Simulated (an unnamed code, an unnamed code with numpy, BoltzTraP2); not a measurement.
# Carriers in KMgI3 (invented, perovskite type), part 2 of 2

Aim: where do the bands of KMgI3 (invented, perovskite type) have their extrema, how heavy are electrons and holes, and what Seebeck coefficient follows?

unnamed code; DFT PBE, scalar-relativistic, plane waves, PAW.

So far, gap on the ground-state mesh (eV): step 2 (a first look on a coarse mesh) 1.20; step 3 (relaxing cell and atoms, k-mesh 6×6×6, smearing width 0.02 eV) 1.19. The relaxed cell has a = 5.854 Å (conventional setting).

### 6. Curvature at the band edges

The curvature is taken from levels at small steps around each extremum, in 13 directions and at two step lengths.

input.yaml reads:

```yaml
crystal:
  lattice:
    - [5.8542823925, 0.0, 0.0]
    - [0.0, 5.8542823925, 0.0]
    - [0.0, 0.0, 5.8542823925]
  atoms:
    - { symbol: K, position: [0.0, 0.0, 0.0] }
    - { symbol: Mg, position: [0.5, 0.5, 0.5] }
    - { symbol: I, position: [0.5, 0.5, 0.0] }
    - { symbol: I, position: [0.5, 0.0, 0.5] }
    - { symbol: I, position: [0.0, 0.5, 0.5] }
kpoints:
  mp_grid: { grid: [6, 6, 6] }
hamiltonian:
  xc: pbe
scf:
  occupations: { method: gaussian, width: 0.01 }
  n_extra_bands: 11
output:
  eigenvalues: true
  eigenstates:
    kpoints:
      - [0.0, 0.0, 0.0]
      - [0.007453904, 0.0, 0.0]
      - [0.0, 0.007453904, 0.0]
      - [0.0, 0.0, 0.007453904]
      - [0.005270706, 0.005270706, 0.0]
      - [0.005270706, -0.005270706, 0.0]
      - [0.005270706, 0.0, 0.005270706]
      - [0.005270706, 0.0, -0.005270706]
      [... 151 more points cut here ...]
checkpoint:
  read: start.run
  write: ck
  compress: false
  write_wavefunctions: false
  write_every: 100000
```

The run is started by

```bash
> dft run input.yaml --threads 4 --pin off --max-ram 9216MiB --backend cpu --events-out ev --progress --plain --runs-dir out
```

Numbers of over 12 decimals in the logs are rounded to 6 here.

Log:

```text
[...]
Crystal: 5 atoms, lattice volume = 200.642 Å³
Basis set: ecut = 420 eV, 3887 PW (Γ)
Bands: 46, of which v1, the nominal top of the filled ones, is band 35 counted from 1 (34 counted from 0)
Symmetry: 48 space group operations
[...]
k-points: 20 of 216
[...]
SCF iter   3: F=-26006.010713 eV  HF=-26006.010713 eV  |F-HF|=1.05e-9  |Δ(HF+E_count)|=   6.02e-9  Δρ=6.75e-7  dr2=5.12e-10  ethr=4.18e-12  ⟨swp⟩=1.0  Hψ=2605  notcnv=0
SCF 1 converged in 3 iterations: F = -26006.010713 eV  dr2 = 5.12e-10
[...]
SCF converged after 3 iterations
Free energy (F): -26006.010713 eV
[...]
Internal energy: -26006.010713 eV  (E = F + TS)
E sigma→0 (E₀):  -26006.010713 eV
Fermi energy:    4.398360 eV
[...]
--- Band table (eV; the first three rows and the last of 20) ---
  k-point 0: bands = [... 31 lower, 2.9903, 3.3123, 3.3123, 3.3123, 4.9947, 7.1572, 8.8731, 8.8731, ... 7 higher]
  k-point 1: bands = [... 31 lower, 2.9292, 2.9437, 3.2490, 3.2490, 5.4667, 7.4839, 8.9999, 9.0536, ... 7 higher]
  k-point 2: bands = [... 31 lower, 2.6878, 2.8144, 3.1862, 3.1862, 6.4256, 8.2216, 9.1547, 9.3302, ... 7 higher]
  k-point 19: bands = [... 31 lower, 2.8183, 3.8020, 3.8020, 3.8020, 7.5971, 8.1740, 8.1740, 8.1740, ... 7 higher]
```

Elapsed: 5 s, on 4 threads of AMD EPYC 9R45, shared host; peak memory 1 GiB; 19 s of CPU time.

Numbers from this step:

| Quantity | Value |
| --- | --- |
| gap | 1.193 eV |
| least direct gap at the extrema | 1.682 eV |

Principal masses from central differences at 0.008 and 0.03 1/Å; none where several bands meet, where no mass tensor could be fitted or where the gap at the point is too small for a parabola. Band extrema:

| band | point | k1 | k2 | k3 | valleys in the zone | degeneracy | E - E_VBM (eV) | direct gap there (eV) | m1 (m_e) | m2 (m_e) | m3 (m_e) | DOS mass of one valley (m_e) | conductivity mass (m_e) | non-parabolicity (1/eV) |
| --- | --- | --- | --- | --- | --- | --- | --- | --- | --- | --- | --- | --- | --- | --- |
| conduction | Γ | 0 | 0 | 0 | 1 | 1 | 1.193 | 1.682 | 0.212 | 0.212 | 0.212 | 0.212 | 0.212 | - |
| valence | R | -0.5 | -0.5 | -0.5 | 1 | 3 | 0 | 3.795 | - | - | - | - | - | - |
| valence | Γ | 0 | 0 | 0 | 1 | 3 | -0.4897 | 1.682 | - | - | - | - | - | - |

Cartesian directions of the cell. Directional masses, by row:

| band | point | branch from the edge | offset from the edge (eV) | m along 100 (m_e) | m along 010 (m_e) | m along 001 (m_e) | m along 110 (m_e) | m along 101 (m_e) | m along 011 (m_e) | m along 111 (m_e) |
| --- | --- | --- | --- | --- | --- | --- | --- | --- | --- | --- |
| conduction | Γ | 1 | 0 | 0.212 | 0.212 | 0.212 | 0.212 | 0.212 | 0.212 | 0.212 |
| valence | R | 1 | 0 | 22.2 | 22.2 | 22.2 | 1.77 | 1.77 | 1.77 | 1.36 |
| valence | R | 2 | 0 | 0.554 | 0.554 | 0.554 | 0.779 | 0.779 | 0.779 | 0.69 |
| valence | R | 3 | 0 | 0.554 | 0.554 | 0.554 | 0.554 | 0.554 | 0.554 | 0.69 |
| valence | Γ | 1 | 0 | 1.44 | 1.44 | 1.44 | 8.47 | 8.47 | 8.47 | 3.27 |
| valence | Γ | 2 | 0 | 1.44 | 1.44 | 1.44 | 1.43 | 1.43 | 1.43 | 3.27 |
| valence | Γ | 3 | 0 | 0.253 | 0.253 | 0.253 | 0.221 | 0.221 | 0.221 | 0.212 |

Band alignment, in eV, zero at the valence-band maximum:

|  | energy (eV) |
| --- | --- |
| conduction Γ | 1.19 |
| valence R | 0.00 |
| valence R | 0.00 |
| valence R | 0.00 |
| valence Γ | -0.49 |
| valence Γ | -0.49 |
| valence Γ | -0.49 |

The refined gap is 1.193 eV, within a few meV of the value on the ground-state mesh. The valence top is threefold here, which spin–orbit coupling would split.

### 7. Boltzmann transport at constant relaxation time

The bands are interpolated by star functions and summed on a fine mesh. With rigid bands and one relaxation time τ, the Seebeck coefficient is free of τ and the conductivities scale with it.

This step: DFT PBE, scalar-relativistic, plane waves, PAW (unnamed code with numpy post-processing).

Numbers from this step:

- hole density-of-states mass at 300 K: 4.81 m_e, all valleys
- electron density-of-states mass at 300 K: 0.216 m_e, all valleys; rough where light
- gap used: 1.193 eV

Rigid bands, constant relaxation time; rows that the mesh does not resolve are left out; x, y and z agree. Transport, by row, the first 40 of 45 rows:

| T (K) | doping (cm^-3, + holes) | mu - E_VBM (eV) | S x (uV/K) | sigma/tau x (1/(Ω m s)) | kappa_e/tau x (W/(m K s)) | S² sigma/tau x (W/(m K² s)) | R_H, B along z (cm³/C) | Lorenz number (1e-8 V²/K²) | conductivity mass (m_e) | minority/majority carriers | mean S with tau ~ 1/DOS (uV/K) |
| --- | --- | --- | --- | --- | --- | --- | --- | --- | --- | --- | --- |
| 300 | -1.00e21 | 2.289 | -8.4 | 6.41e19 | 4.62e14 | 4.56e9 | -0.00614 | 2.4 | 0.44 | 9.40e-40 | -2.1 |
| 300 | -3.00e20 | 1.774 | -18.2 | 2.49e19 | 1.79e14 | 8.22e9 | -0.0206 | 2.4 | 0.34 | 1.40e-30 | -5.3 |
| 300 | -1.00e20 | 1.504 | -34.6 | 9.76e18 | 6.93e13 | 1.17e10 | -0.0622 | 2.37 | 0.289 | 1.50e-25 | -20.4 |
| 300 | -3.00e19 | 1.341 | -69.7 | 3.32e18 | 2.25e13 | 1.61e10 | -0.208 | 2.27 | 0.255 | 2.60e-22 | -45.4 |
| 300 | -3.00e18 | 1.208 | -208.7 | 3.66e17 | 2.15e12 | 1.60e10 | -2.1 | 1.96 | 0.231 | 4.60e-19 | -166.5 |
| 300 | -1.00e18 | 1.172 | -296.5 | 1.24e17 | 7.03e11 | 1.09e10 | -6.29 | 1.9 | 0.228 | 5.40e-18 | -250.8 |
| 300 | -1.00e17 | 1.11 | -491.7 | 1.24e16 | 6.96e10 | 3.01e9 | -62.8 | 1.86 | 0.226 | 6.10e-16 | -444.2 |
| 300 | 1.00e17 | 0.2038 | 874 | 2.38e15 | 1.07e10 | 1.82e9 | 51.2 | 1.5 | 1.18 | 6.10e-16 | 852.3 |
| 300 | 1.00e18 | 0.1442 | 675.6 | 2.38e16 | 1.07e11 | 1.09e10 | 5.12 | 1.5 | 1.18 | 6.10e-18 | 653.9 |
| 300 | 3.00e18 | 0.1157 | 581 | 7.15e16 | 3.22e11 | 2.41e10 | 1.71 | 1.5 | 1.18 | 6.80e-19 | 559.3 |
| 300 | 1.00e19 | 0.0843 | 477.2 | 2.38e17 | 1.07e12 | 5.43e10 | 0.512 | 1.5 | 1.18 | 6.10e-20 | 455.9 |
| 300 | 3.00e19 | 0.0552 | 382.7 | 7.14e17 | 3.24e12 | 1.05e11 | 0.17 | 1.51 | 1.18 | 6.50e-21 | 362 |
| 300 | 1.00e20 | 0.0214 | 279.5 | 2.38e18 | 1.10e13 | 1.86e11 | 0.0508 | 1.54 | 1.18 | 5.30e-22 | 260.8 |
| 300 | 3.00e20 | -0.0149 | 186.7 | 7.07e18 | 3.45e13 | 2.46e11 | 0.0168 | 1.63 | 1.2 | 4.30e-23 | 172.1 |
| 300 | 1.00e21 | -0.0754 | 93.4 | 2.24e19 | 1.29e14 | 1.96e11 | 0.00499 | 1.92 | 1.26 | 1.30e-24 | 84.3 |
| 600 | -3.00e20 | 1.768 | -37.8 | 2.46e19 | 3.51e14 | 3.52e10 | -0.0207 | 2.38 | 0.343 | 3.00e-15 | -12.6 |
| 600 | -1.00e20 | 1.495 | -68.6 | 9.59e18 | 1.31e14 | 4.51e10 | -0.0626 | 2.27 | 0.294 | 1.80e-12 | -39.6 |
| 600 | -3.00e19 | 1.324 | -127.5 | 3.21e18 | 4.00e13 | 5.22e10 | -0.209 | 2.08 | 0.263 | 1.60e-10 | -89.4 |
| 600 | -1.00e19 | 1.229 | -202.7 | 1.12e18 | 1.31e13 | 4.61e10 | -0.628 | 1.95 | 0.251 | 3.10e-9 | -159.1 |
| 600 | -3.00e18 | 1.151 | -298.3 | 3.44e17 | 3.89e12 | 3.06e10 | -2.1 | 1.89 | 0.246 | 4.60e-8 | -251.2 |
| 600 | -1.00e18 | 1.09 | -390.4 | 1.15e17 | 1.29e12 | 1.76e10 | -6.29 | 1.87 | 0.244 | 4.50e-7 | -342.2 |
| 600 | -1.00e17 | 0.9691 | -587.7 | 1.16e16 | 1.29e11 | 3.99e9 | -62.9 | 1.86 | 0.244 | 4.70e-5 | -538.9 |
| 600 | 1.00e17 | 0.4534 | 937 | 2.23e15 | 2.08e10 | 1.95e9 | 49.6 | 1.56 | 1.27 | 4.70e-5 | 886.1 |
| 600 | 1.00e18 | 0.3344 | 739.1 | 2.22e16 | 1.90e11 | 1.22e10 | 4.97 | 1.42 | 1.27 | 4.70e-7 | 722 |
| 600 | 3.00e18 | 0.2775 | 644.5 | 6.68e16 | 5.70e11 | 2.77e10 | 1.66 | 1.42 | 1.27 | 5.20e-8 | 627.7 |
| 600 | 1.00e19 | 0.215 | 540.7 | 2.22e17 | 1.90e12 | 6.50e10 | 0.497 | 1.42 | 1.27 | 4.70e-9 | 524 |
| 600 | 3.00e19 | 0.1575 | 446.1 | 6.67e17 | 5.71e12 | 1.33e11 | 0.166 | 1.43 | 1.27 | 5.10e-10 | 429.5 |
| 600 | 1.00e20 | 0.093 | 342.6 | 2.22e18 | 1.92e13 | 2.60e11 | 0.0496 | 1.44 | 1.27 | 4.40e-11 | 326.2 |
| 600 | 3.00e20 | 0.0294 | 248.6 | 6.58e18 | 5.88e13 | 4.07e11 | 0.0164 | 1.49 | 1.28 | 4.30e-12 | 232.8 |
| 600 | 1.00e21 | -0.0576 | 148.3 | 2.12e19 | 2.08e14 | 4.65e11 | 0.00484 | 1.64 | 1.33 | 2.40e-13 | 132.9 |
| 900 | -3.00e20 | 1.76 | -56.3 | 2.44e19 | 5.07e14 | 7.72e10 | -0.0208 | 2.31 | 0.347 | 5.00e-10 | -20.9 |
| 900 | -1.00e20 | 1.48 | -99.6 | 9.39e18 | 1.83e14 | 9.32e10 | -0.0628 | 2.16 | 0.3 | 5.50e-8 | -59.5 |
| 900 | -3.00e19 | 1.295 | -172.3 | 3.08e18 | 5.53e13 | 9.16e10 | -0.21 | 1.99 | 0.274 | 2.00e-6 | -126.5 |
| 900 | -1.00e19 | 1.179 | -255.2 | 1.06e18 | 1.83e13 | 6.94e10 | -0.63 | 1.91 | 0.264 | 2.70e-5 | -206.1 |
| 900 | -3.00e18 | 1.074 | -354.1 | 3.24e17 | 5.53e12 | 4.07e10 | -2.1 | 1.89 | 0.261 | 3.50e-4 | -303.6 |
| 900 | -1.00e18 | 0.9858 | -446.2 | 1.09e17 | 2.00e12 | 2.17e10 | -6.28 | 2.04 | 0.259 | 0.0032 | -396.1 |
| 900 | -1.00e17 | 0.8236 | -560.2 | 1.43e16 | 1.62e12 | 4.48e9 | -46 | 12.6 | - | 0.21 | -572.7 |
| 900 | 1.00e17 | 0.7016 | 58.1 | 5.46e15 | 3.69e12 | 18400000 | -57 | 75.1 | - | 0.21 | -681.7 |
| 900 | 1.00e18 | 0.5409 | 747.4 | 2.11e16 | 1.20e12 | 1.18e10 | 4.08 | 6.35 | 1.34 | 0.0033 | -38.7 |
| 900 | 3.00e18 | 0.4558 | 678.9 | 6.21e16 | 1.10e12 | 2.86e10 | 1.58 | 1.97 | 1.36 | 3.70e-4 | 505 |

Mean of the diagonal. The Seebeck coefficient by p-type doping:

| p-type doping (cm^-3) | 300 K (μV/K) | 600 K (μV/K) | 900 K (μV/K) |
| --- | --- | --- | --- |
| 1.0e17 | 874 | 937 | 58.1 |
| 1.0e18 | 676 | 739 | 747 |
| 3.0e18 | 581 | 644 | 679 |
| 1.0e19 | 477 | 541 | 578 |
| 3.0e19 | 383 | 446 | 484 |
| 1.0e20 | 280 | 343 | 380 |
| 3.0e20 | 187 | 249 | 286 |
| 1.0e21 | 93.4 | 148 | 185 |

The density of states has structure finer than the step of the table below, so its rows give means over 0.1 eV, whole bins alone (the curve runs from -1.5 to 2.68 eV). Peaks (eV: height): -1.34: 6.46, -1.22: 11.9, -0.76: 10.4, -0.64: 10.7, -0.50: 11.6, -0.38: 7.14.

Table of density of states by energy, zero at the valence-band maximum; means over each step:

| energy (eV) | density of states (states/eV/cell) |
| --- | --- |
| -1.4 | 4.61 |
| -1.3 | 5.84 |
| -1.2 | 9.89 |
| -1.1 | 7.24 |
| -1.0 | 5.28 |
| -0.9 | 5.19 |
| -0.8 | 8.20 |
| -0.7 | 9.26 |
| -0.6 | 9.18 |
| -0.5 | 9.27 |
| -0.4 | 6.43 |
| -0.3 | 4.38 |
| -0.2 | 3.49 |
| -0.1 | 3.19 |
| 0.0 | 1.13 |
| 0.1 | 0 |
| 0.2 | 0 |
| 0.3 | 0 |
| 0.4 | 0 |
| 0.5 | 0 |
| 0.6 | 0 |
| 0.7 | 0 |
| 0.8 | 0 |
| 0.9 | 0 |
| 1.0 | 0 |
| 1.1 | 0 |
| 1.2 | 0.0125 |
| 1.3 | 0.0485 |
| 1.4 | 0.0836 |
| 1.5 | 0.109 |
| 1.6 | 0.133 |
| 1.7 | 0.169 |
| 1.8 | 0.194 |
| 1.9 | 0.228 |
| 2.0 | 0.257 |
| 2.1 | 0.294 |
| 2.2 | 0.332 |
| 2.3 | 0.374 |
| 2.4 | 0.410 |
| 2.5 | 0.456 |
| 2.6 | 0.499 |

The hot, lightly doped rows show conduction by both carriers. Its onset is set by the gap, which a semilocal level does not get right.

Settings: bands on 8×8×8 points, 274 star functions (5 a point), sums on 55×55×55; no shift of the gap.

The thermal density-of-states mass of electrons, 0.22 mₑ, agrees with 0.21 mₑ from the curvature and the valley count.

### 8. BoltzTraP2

A public code on the same bands checks the own sums.

This step: DFT PBE, scalar-relativistic, plane waves, PAW; rigid bands, constant relaxation time (BoltzTraP2 26.3.1).

The run is started by

```bash
> btp2 -vv -n 4 interpolate -m 5 -e -0.1 -E 0.1 boltztrap.boltztrap
> btp2 -vv -n 4 integrate interpolation.bt2 250:800:250
```

Log:

```text
[... loader messages cut ...]
INFO    │ successfully loaded a VASP calculation
INFO    │ Fermi energy: 0.161637
INFO    │ Number of independent second-order linear response tensors: 1
INFO    │ Nvalence (before BANDANA) = 70.0
INFO    │ BANDANA output
INFO    │ 27 0.029122 0.062967 True
INFO    │ 28 0.029122 0.067744 True
INFO    │ 29 0.056264 0.109891 True
INFO    │ 30 0.070271 0.109891 True
INFO    │ 31 0.083185 0.109891 True
INFO    │ 32 0.093523 0.139720 True
INFO    │ 33 0.103050 0.139720 True
INFO    │ 34 0.114779 0.139720 True
INFO    │ 35 0.183550 0.321860 True
INFO    │ Nvalence (after BANDANA chops off low and high lying bands) = 16.0
INFO    │ there are 35 irreducible k points in the input
INFO    │ 175 irreducible k points have been requested
INFO    │ 48 unique rotations
INFO    │ 8400 total k points in the sphere
INFO    │ 259 irreducible k points have been generated
INFO    │ the interpolation took 0.00842 s
INFO    │ about to save the results to <dir>
INFO    │ saving the results took 0.0132 s
INFO    │ successfully loaded a BT2 calculation
INFO    │ Fermi energy: 0.161637
INFO    │ sucessfully loaded interpolation.bt2
INFO    │ rebuilding the bands took 0.0584 s
INFO    │ computing the DOS took 0.0331 s
INFO    │ smoothing the DOS took 0.000399 s
INFO    │ Temperatures: [250. 500. 750.]
INFO    │ Fermi level from DFT: 0.161637
INFO    │ Refined Fermi level: 0.161694
INFO    │ Intrinsic chemical potential for each T: [0.16169441 0.16169441 0.16169441]
INFO    │ Chemical potentials: [0.05108189 0.05147765 0.0518734  0.05226915 0.0526649  0.05306065
INFO    │  ...
INFO    │ computing the FD moments took 0.1 s
INFO    │ trace output file: interpolation.trace
INFO    │ conductivity/seebeck output file: interpolation.condtens
INFO    │ Hall coefficient output file: interpolation.halltens
INFO    │ JSON output file: interpolation.btj
```

Wall time 2.2 s (4 threads); peak memory 1 GiB.

Resolved: 1.6 or more steps of the interpolation mesh to the thermal or Fermi wavevector, and some 400 points in the thermal shell; interpolated between the rows of .condtens and .halltens to the stated doping; x, y and z agree. Transport, by row:

| T (K) | doping (cm^-3, + holes) | mu - E_VBM (eV) | S x (uV/K) | sigma/tau x (1/(Ω m s)) | kappa_e/tau x (W/(m K s)) | R_H xyz, B along z (cm³/C) | resolved by the mesh |
| --- | --- | --- | --- | --- | --- | --- | --- |
| 250 | -1.00e21 | 2.294 | -32.9 | 7.32e19 | 3.31e14 | -0.00523 | no |
| 250 | -3.00e20 | 1.777 | -27.9 | 1.91e19 | 1.78e14 | -0.0273 | no |
| 250 | -1.00e20 | 1.504 | -18.9 | 9.78e18 | 6.06e13 | -0.0619 | no |
| 250 | -3.00e19 | 1.341 | -52 | 3.96e18 | 1.45e13 | -0.175 | no |
| 250 | -1.00e19 | 1.265 | -108.3 | 1.17e18 | 7.23e12 | -0.639 | no |
| 250 | -1.00e18 | 1.185 | -281.3 | 1.29e17 | 5.42e11 | -6.06 | no |
| 250 | 1.00e18 | 0.1156 | 655.3 | 2.42e16 | 9.15e10 | 5.16 | yes |
| 250 | 1.00e19 | 0.0657 | 457 | 2.42e17 | 9.19e11 | 0.516 | yes |
| 250 | 3.00e19 | 0.0412 | 362.5 | 7.24e17 | 2.78e12 | 0.172 | yes |
| 250 | 1.00e20 | 0.0124 | 259.7 | 2.40e18 | 9.47e12 | 0.0514 | yes |
| 250 | 3.00e20 | -0.0195 | 168.4 | 7.08e18 | 3.00e13 | 0.0171 | yes |
| 250 | 1.00e21 | -0.0767 | 78 | 2.23e19 | 1.13e14 | 0.0051 | no |
| 500 | -1.00e21 | 2.288 | -22.4 | 6.50e19 | 7.41e14 | -0.00601 | yes |
| 500 | -3.00e20 | 1.772 | -35.6 | 2.37e19 | 3.14e14 | -0.0216 | no |
| 500 | -1.00e20 | 1.499 | -55.3 | 9.66e18 | 1.10e14 | -0.0624 | no |
| 500 | -3.00e19 | 1.33 | -104.1 | 3.31e18 | 3.40e13 | -0.205 | no |
| 500 | -1.00e19 | 1.242 | -182.1 | 1.17e18 | 1.10e13 | -0.611 | no |
| 500 | -1.00e18 | 1.122 | -368.1 | 1.21e17 | 1.08e12 | -6.12 | no |
| 500 | 1.00e18 | 0.2693 | 721.5 | 2.26e16 | 1.65e11 | 5.07 | yes |
| 500 | 1.00e19 | 0.1698 | 523.2 | 2.26e17 | 1.66e12 | 0.506 | yes |
| 500 | 3.00e19 | 0.1218 | 428.6 | 6.78e17 | 4.99e12 | 0.169 | yes |
| 500 | 1.00e20 | 0.0674 | 325.2 | 2.25e18 | 1.68e13 | 0.0505 | yes |
| 500 | 3.00e20 | 0.013 | 231.8 | 6.67e18 | 5.17e13 | 0.0168 | yes |
| 500 | 1.00e21 | -0.0652 | 133.7 | 2.14e19 | 1.85e14 | 0.00493 | yes |
| 750 | -1.00e21 | 2.284 | -26.1 | 6.36e19 | 1.14e15 | -0.00617 | yes |
| 750 | -3.00e20 | 1.766 | -48.5 | 2.44e19 | 4.37e14 | -0.0209 | no |
| 750 | -1.00e20 | 1.488 | -84.3 | 9.45e18 | 1.58e14 | -0.063 | no |
| 750 | -3.00e19 | 1.311 | -148.9 | 3.16e18 | 4.80e13 | -0.209 | no |
| 750 | -1.00e19 | 1.206 | -230.1 | 1.11e18 | 1.56e13 | -0.62 | no |
| 750 | -1.00e18 | 1.041 | -421.7 | 1.14e17 | 1.54e12 | -6.19 | no |
| 750 | 1.00e18 | 0.4364 | 758.6 | 2.13e16 | 2.56e11 | 4.9 | yes |
| 750 | 1.00e19 | 0.2873 | 561.2 | 2.13e17 | 2.28e12 | 0.492 | yes |
| 750 | 3.00e19 | 0.2157 | 466.6 | 6.39e17 | 6.84e12 | 0.164 | yes |
| 750 | 1.00e20 | 0.1356 | 363 | 2.12e18 | 2.29e13 | 0.0491 | yes |
| 750 | 3.00e20 | 0.0581 | 269.1 | 6.31e18 | 6.99e13 | 0.0163 | yes |
| 750 | 1.00e21 | -0.0432 | 168.3 | 2.03e19 | 2.44e14 | 0.00476 | yes |

### 9. Summary of results

| Quantity | Value |
| --- | --- |
| gap | 1.193 eV, indirect |
| valence-band maximum | R |
| conduction-band minimum | Γ |
| electron masses (mₑ) | 0.212, 0.212, 0.212 |
| hole masses along [100], from the top branch down (mₑ) | 22.2, 0.554, 0.554 |
| hole masses along [111], from the top branch down (mₑ) | 1.36, 0.69, 0.69 |
| Seebeck coefficient at 300 K, p-type 1e19 cm⁻³ (x, y, z) | 477, 477, 477 µV/K |

In words: KMgI3 (invented, perovskite type) has an indirect gap of 1.19 eV at this level, from R to Γ, with conductivity masses of 0.21 mₑ (from the curvature) for electrons and 1.2 mₑ (thermal average) for holes. The conduction valley is nearly isotropic. The valence top is 3-fold degenerate, so holes have several branches whose masses depend on direction. Spin–orbit coupling, left out here, would split a branch off, which lowers the hole density of states and the p-type Seebeck coefficient. At 1e20 cm⁻³ and 300 K the power factor over τ is larger for holes, by a factor of 16; equal relaxation times are assumed, which favours heavy bands. At low doping and high temperature, carriers excited across this gap cut the Seebeck coefficient and raise the Lorenz number. Between 1e17 and 1e18 cm⁻³ the Seebeck coefficient of holes falls by 198 µV/K, the (k/e) ln 10 = 198 µV/K a decade of a non-degenerate gas. At 300 K and 1e18 cm⁻³ the holes give a Lorenz number of 1.50e-8 V²/K², against 1.86e-8 for one parabolic band: bands that are flat along one direction or narrow against kT pull it down (1.49e-8 in two dimensions). Semilocal functionals usually give gaps that are too small, and light masses that are too light along with them. Spin–orbit coupling is left out, which can shift and split bands of the heavier elements. The structure was built on a prototype and is not known to exist; its stability against other structures was not tested. A zone-centre mode is imaginary: this structure is unstable and would distort.

[Launcher and loader lines and one remark on files are left out of these logs.]

[Logs are printed without paths, hosts, clocks, repeated set-up lines and the standing remarks that a program may print on its own settings, such as how far it seeks lower states.]

[Hosts, paths, dates, database ids (printed as entryN), source tags and the programs' standing remarks are cut or masked in the printed files.]
